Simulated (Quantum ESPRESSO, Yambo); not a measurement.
Planning a run of Yambo 5.3.0 on BaBrF (1T monolayer (Janus)). The input:

```
HF_and_locXC
gw0
dyson
ppa
em1d
rim_cut
rim_w
RandQpts= 3000000
RandGvec= 100 RL
CUTGeo= "slab z"
RandGvecW= 9 RL
EXXRLvcs= 76 Ry
VXCRLvcs= 304 Ry
Chimod= "HARTREE"
% BndsRnXp
 1 | 186 |
%
NGsBlkXp= 8 Ry
% LongDrXp
 1 | 1 | 0 |
%
% GbndRnge
 1 | 186 |
%
DysSolver= "n"
ExtendOut
PPAPntXp= 27.21138 eV
% QPkrange
 1 | 1 | 16 | 19 |
%
```

```sh
OMP_NUM_THREADS=1 mpirun -n 4 yambo -F gw2.in -J gw2 -C gw2 > gw2.log
```

The stored states that it reads are on a 6×6×1 mesh. The cell holds 3 atoms: 1 Ba, 1 F and 1 Br. Its edges and angles: a = 4.446 Å, b = 4.446 Å, c = 16.000 Å, α = 90.0°, β = 90.0°, γ = 120.0°. Vacuum lies along c.

Estimate wall time and host memory on 4 MPI ranks of Arm Neoverse V1, shared host.

It took 13 min; on shared hardware allow 6.3 min to 25 min. Peak host memory was 3.5 GiB.

The screening grows as filled bands × empty bands × pairs of k points, times the square of the screening basis for the matrix.

[Paths, hosts, dates, memory and timing lines, banners, echoed tables and standing remarks are left out of the program output.]

[Logs are printed without paths, hosts, clocks, repeated set-up lines and the standing remarks that a program may print on its own settings, such as how far it seeks lower states.]

[Runs of the session that timed out or met a known fault of the program may be left out.]

[Hosts, paths, dates, database ids (printed as entryN), source tags and the programs' standing remarks are cut or masked in the printed files.]

[This study's Quantum ESPRESSO runs used version 7.5.]
